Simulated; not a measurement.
# Quasiparticle gap of PtSe2/PtSe2 (aligned bilayer)

How far does one-shot GW move the PBE gap of PtSe2/PtSe2 (aligned bilayer)?

Program: an electronic-structure code. Level of theory: PBE, then G0W0 on it, plane waves, PAW. Results are calculated unless marked as measured.

This is a report of a sequence of runs, with most program output left out.

## 1. The starting structure

The cell holds 6 atoms: 2 Pt and 4 Se. Its edges and angles: a = 3.740 Å, b = 3.740 Å, c = 43.900 Å, α = 90.0°, β = 90.0°, γ = 120.0°. It derives from Pt1Se2. Regions: layer 1 (PtSe2), 3 atoms (1 Pt and 2 Se); layer 2 (PtSe2), 3 atoms (1 Pt and 2 Se). Vacuum lies along c.

Coordinates:

```cif
data_structure
_symmetry_space_group_name_H-M 'P 1'
_symmetry_Int_Tables_number 1
_cell_length_a 3.7400
_cell_length_b 3.7400
_cell_length_c 43.9000
_cell_angle_alpha 90.000
_cell_angle_beta 90.000
_cell_angle_gamma 120.000
_cell_volume 531.79
loop_
_atom_site_label
_atom_site_type_symbol
_atom_site_fract_x
_atom_site_fract_y
_atom_site_fract_z
_atom_site_occupancy
Pt1 Pt 0.00000 0.00000 0.43485 1
Se2 Se 0.33333 0.66667 0.46469 1
Se3 Se 0.66667 0.33333 0.40501 1
Pt4 Pt 0.00000 0.00000 0.56515 1
Se5 Se 0.66667 0.33333 0.59499 1
Se6 Se 0.33333 0.66667 0.53531 1
```

The start is a generated structure, not a measured one. At the settings of the band run the largest force is still 0.09 eV/Å. Spin-orbit coupling is left out unless a step names it. The Coulomb interaction is cut off across the vacuum.

## 2. Relaxing the structure

Gaps follow bond lengths, so the structure is brought to rest first.

This step: DFT, PBE-D3(BJ), plane waves, PAW; PAW set soft_1.

input.yaml reads:

```yaml
crystal:
  lattice:
    - [3.74, 0.0, 0.0]
    - [-1.87, 3.2389350102, 0.0]
    - [0.0, 0.0, 43.9]
  atoms:
    - { symbol: Pt, position: [0.0, 0.0, 0.4348519362] }
    - { symbol: Se, position: [0.3333333333, 0.6666666667, 0.4646924829] }
    - { symbol: Se, position: [0.6666666667, 0.3333333333, 0.4050113895] }
    - { symbol: Pt, position: [0.0, 0.0, 0.5651480638] }
    - { symbol: Se, position: [0.6666666667, 0.3333333333, 0.5949886105] }
    - { symbol: Se, position: [0.3333333333, 0.6666666667, 0.5353075171] }
  periodic: [true, true, false]
kpoints:
  mp_grid: { grid: [6, 6, 1] }
hamiltonian:
  xc: pbe
  dispersion: d3bj
  pseudopotentials: { kind: paw, paw: { folder: soft_1 } }
scf:
  occupations: { method: fermi_dirac, width: 0.02 }
relax:
  f_tol: 0.01
  max_steps: 100
```

Launch:

```
$ dft run input.yaml --threads 32 --pin off --max-ram 82944MiB --backend cuda --events-out ev --progress --plain --runs-dir out --devices 1 --max-vram 78GiB
```

Elapsed: 3.1 s, on 1 × NVIDIA GB200 (shared by 2 runs) with 32 threads of Arm Neoverse V2, shared host; peak memory 1.1 GiB.

Relaxation path:

```
step  energy less that of the first step (eV)  largest force component (eV/Å)
   1                                   0.0000                          0.4906
   2                                  -0.0724                          0.3461
   3                                  -0.0891                          0.2052
   4                                  -0.0953                          0.0321
   5                                  -0.0955                          0.0008
```

The run keeps the 12 symmetry operations that it works with, so distortions that break them were not tested.

The atoms that moved most (Å):

| atom | dx | dy | dz | length |
| --- | --- | --- | --- | --- |
| Se2 | 0.000 | 0.000 | -0.255 | 0.255 |
| Se6 | 0.000 | 0.000 | 0.255 | 0.255 |
| Pt4 | 0.000 | 0.000 | 0.247 | 0.247 |
| Pt1 | 0.000 | 0.000 | -0.247 | 0.247 |
| Se3 | 0.000 | 0.000 | -0.244 | 0.244 |
| Se5 | 0.000 | 0.000 | 0.244 | 0.244 |

Final coordinates:

```xyz
6
Lattice="3.7400 0.0000 0.0000 -1.8700 3.2389 0.0000 0.0000 0.0000 43.9000" Properties=species:S:1:pos:R:3
Pt    0.0000    0.0000   18.8430
Se    0.0000    2.1593   20.1449
Se    1.8700    1.0796   17.5365
Pt    0.0000    0.0000   25.0570
Se    1.8700    1.0796   26.3635
Se    0.0000    2.1593   23.7551
```

## 3. The PBE band structure

The cheap functional maps the bands first; the places of the edges decide which points the dearer methods must see.

This step: DFT, PBE, plane waves, PAW; PAW set soft_1.

The cell differs from the one that the last finished run ended in (c 43.900 → 40.900 Å).

input.yaml reads:

```yaml
crystal:
  lattice:
    - [3.74, 0.0, 0.0]
    - [-1.87, 3.2389350102, 0.0]
    - [0.0, 0.0, 40.9]
  atoms:
    - { symbol: Pt, position: [0.0, 0.0, 0.4240343687] }
    - { symbol: Se, position: [0.3333333333, 0.6666666667, 0.4558646416] }
    - { symbol: Se, position: [0.6666666667, 0.3333333333, 0.3920899919] }
    - { symbol: Pt, position: [0.0, 0.0, 0.5759656313] }
    - { symbol: Se, position: [0.6666666667, 0.3333333333, 0.6079100081] }
    - { symbol: Se, position: [0.3333333333, 0.6666666667, 0.5441353584] }
  periodic: [true, true, false]
kpoints:
  mp_grid: { grid: [6, 6, 1] }
  band_path:
    path:
      - [0, 0, 0]
      - [0.5, 0, 0]
      - [0.3333333333333, 0.3333333333333, 0]
      - [0, 0, 0]
    npoints: 10
hamiltonian:
  xc: pbe
  pseudopotentials: { kind: paw, paw: { folder: soft_1 } }
scf:
  occupations: { method: fermi_dirac, width: 0.02 }
  n_extra_bands: 6
output:
  eigenvalues: true
  forces: true
  stress: true
```

Wall time 2.5 s (1 × NVIDIA GB200 (shared by 2 runs) with 32 threads); peak memory 1.1 GiB; 7.6 s of CPU time.

Numbers from this step:

* filled bands: 50
* gap: 0.8237 eV
* valence top at: k = (0.100, 0.100, 0.000)
* conduction bottom at: k = (0.250, 0.000, 0.000)
* least direct gap: 1.001 eV
* cell height: 40.9 Å
* thickness between outer atoms: 8.827 Å
* ionisation potential (top face): 5.325 eV
* electron affinity (top face): 4.501 eV

The gap is indirect, with the least direct gap 0.18 eV higher.

The electronic bands at the labelled points (eV, zero at the top of the highest nominally filled band):

```csv
point,band 47,band 48,band 49,band 50,band 51,band 52,band 53,band 54
Γ,-0.46,-0.45,-0.39,-0.39,2.51,2.51,2.61,2.61
halfway,-0.82,-0.81,-0.75,-0.29,0.82,1.28,2.10,2.21
M,-2.26,-2.21,-1.99,-1.50,1.77,2.24,2.24,2.38
halfway,-1.81,-1.47,-1.41,-1.21,1.43,1.64,1.68,2.06
K,-1.56,-1.38,-1.35,-1.16,1.23,1.24,1.56,1.62
halfway,-1.20,-0.98,-0.61,-0.17,1.23,1.34,1.46,1.70
Γ,-0.46,-0.45,-0.39,-0.39,2.51,2.51,2.61,2.61
```

## 4. The quasiparticle correction

G0W0 replaces the xc potential by the self-energy, built once from these orbitals. Only a window of levels is corrected, while the sums run over the empty bands that the input names. This step takes PAW set soft_1 files.

This step: G0W0 on PBE, plane waves, PAW; PAW set soft_1.

input.yaml, the sections that differ from step 3:

```yaml
kpoints:
  mp_grid: { grid: [6, 6, 1] }
scf:
  occupations: { method: fixed }
  convergence: { dr2_threshold: 1.0e-10 }
gw:
  n_empty_bands: 284
  ecut_chi: 52.0
  qp_bands: [v2, c2]
  qp_kpoints: band_edges
  screening: { model: contour_deformation }
# crystal, hamiltonian: as in step 3
# output: removed
```

The job ended after 9.5 s (1 × NVIDIA GB200 (shared by 2 runs) with 32 threads; peak memory 1.8 GiB).

This step gave:

```yaml
bands_summed: 334
plane_waves_in_the_screening_matrix: 409
q_points_in_the_mesh: 36
g0w0_gap_on_the_mesh: 1.804 eV
k_of_the_valence_top: 0, 0.1667, 0
k_of_the_conduction_bottom: 0, 0.1667, 0
starting_gap_on_the_mesh: 1.189 eV
z_at_the_valence_top: 0.7165
z_at_the_conduction_bottom: 0.7267
least_direct_g0w0_gap_on_the_computed_points: 1.804 eV
```

The gap on the mesh goes from 1.19 eV to 1.80 eV, a correction of +0.62 eV. Between the two edge states, bare exchange in place of the xc potential would open the gap by 4.58 eV, and correlation takes back 3.96 eV. The start differs from the 0.82 eV found before because this mesh misses an edge.

Limits: finite bands, cutoff and mesh; coarse mesh for a sheet; no spin polarisation; d states lean on the start; no spin-orbit coupling. v1 is the top filled band, c1 the lowest empty one. Levels before and after the correction, in eV, zero at the valence-band top of each column:

```csv
,conduction bottom,valence top
Kohn-Sham,1.19,0.00
G0W0,1.80,0.00
```

```csv
,level,occupation,energy (eV)
Kohn-Sham,(0 0.167 0) v2,2,-0.442
Kohn-Sham,(0 0.167 0) v1,2,0.000
Kohn-Sham,(0 0.167 0) c1,0,1.189
Kohn-Sham,(0 0.167 0) c2,0,1.404
G0W0,(0 0.167 0) v2,2,-0.451
G0W0,(0 0.167 0) v1,2,0.000
G0W0,(0 0.167 0) c1,0,1.804
G0W0,(0 0.167 0) c2,0,2.055
```

The parts of the quasiparticle energy at the two band edges (eV; QP = start + Σx + Σc − Vxc):

```csv
run,edge,start,Σx,Σc,Vxc,Z,QP
G0W0,valence top,-5.35,-18.46,1.73,-16.77,0.72,-5.32
G0W0,conduction bottom,-4.16,-16.08,-2.24,-18.97,0.73,-3.51
```

## 5. Spin-orbit coupling

Spin-orbit coupling can split or shift the edges; a non-collinear run measures by how much.

This step: DFT, PBE with spin-orbit coupling, plane waves, PAW; PAW set soft_1.

input.yaml: that of step 4 with these lines changed.

```diff
@@ -15,13 +15,23 @@
   mp_grid: { grid: [6, 6, 1] }
+  band_path:
+    path:
+      - [0.0, 0.0, 0.0]
+      - [0.5, 0.0, 0.0]
+      - [0.3333333333, 0.3333333333, 0.0]
+      - [0.1, 0.1, 0.0]
+      - [0.25, 0.0, 0.0]
+      - [0.2, 0.0, 0.0]
+    npoints: 1
 hamiltonian:
   xc: pbe
-  pseudopotentials: { kind: paw, paw: { folder: soft_1 } }
+  pseudopotentials: { kind: paw_fr, paw: { folder: soft_1 } }
 scf:
-  occupations: { method: fixed }
-  convergence: { dr2_threshold: 1.0e-10 }
-gw:
-  n_empty_bands: 284
-  ecut_chi: 52.0
-  qp_bands: [v2, c2]
-  qp_kpoints: band_edges
-  screening: { model: contour_deformation }
+  occupations: { method: fermi_dirac, width: 0.02 }
+  n_extra_bands: 12
+magnetization:
+  noncollinear: true
+  spin_orbit: true
+output:
+  eigenvalues: true
+  forces: true
+  stress: true
```

Wall time 3.3 s (1 × NVIDIA GB200 (shared by 2 runs) with 32 threads); peak memory 1.5 GiB.

This step gave:

| Item | Value |
| --- | --- |
| gap | 0.7704 eV |
| valence top at | k = (0.100, 0.100, 0.000) |
| conduction bottom at | k = (0.250, 0.000, 0.000) |
| least direct gap | 0.9690 eV |
| cell height | 40.9 Å |
| thickness between outer atoms | 8.827 Å |
| ionisation potential (top face) | 5.245 eV |
| electron affinity (top face) | 4.475 eV |

The gap stands −0.05 eV against PBE.

With spin-orbit coupling the PBE gap goes from 0.824 eV to 0.770 eV, a change of −0.053 eV, read at the same corners and edge points and on the mesh. Added to the G0W0 gap, 1.804 eV, it gives 1.751 eV.

## 6. What came out

```yaml
pbe_gap: 0.82 eV, indirect
g0w0_gap_on_the_mesh: 1.80 eV, from k = (0.000, 0.167, 0.000) to k = (0.000, 0.167, 0.000)
with_the_spin_orbit_change: 1.75 eV
gw_settings: 6×6×1 mesh, 284 empty bands, screening to 52 eV, PAW set soft_1 files
known_limits: not at the basis limit; coarse mesh for a sheet; no spin polarisation; d states lean on the start
```

In words: The starting gap on the GW mesh lies 0.36 eV above that of the first step, which used other files or more points, so the gap over the zone is lower by roughly that much. G0W0 changes the gap by +0.62 eV, from 1.19 eV to 1.80 eV on the mesh: the valence edge shifts by +0.03 eV and the conduction edge by +0.65 eV on the run's own scale; in a sheet such absolute shifts are far from their band limit. Z is 0.72 and 0.73 at the edges, as usual for well-defined quasiparticles. The GW step took 9.5 s, about 3.9 times the 2.5 s of the PBE step. Bands and cutoff are finite, so the gap is not at the basis limit. The miss can reach some tenths of an eV and take either sign; the mesh is an error of its own. The mesh in the plane is coarse for a sheet; gap and any exciton binding can still move on denser ones. The runs have no spin polarisation. For a closed low-spin shell that is the natural state; where a d or f shell is open it is a constraint, and the gap is then not the crystal's own. With d states at the gap, one-shot GW leans hard on its start.

[Paths, hosts, dates, memory and timing lines, banners, echoed tables and standing remarks are left out of the program output.]

[Logs are printed without paths, hosts, clocks, repeated set-up lines and the standing remarks that a program may print on its own settings, such as how far it seeks lower states.]

[Runs of the session that timed out or met a known fault of the program may be left out.]

[Cells called generated may have been cut or substituted from an entry of the Crystallography Open Database or the Materials Project.]

[Hosts, paths, dates, database ids (printed as entryN), source tags and the programs' standing remarks are cut or masked in the printed files.]
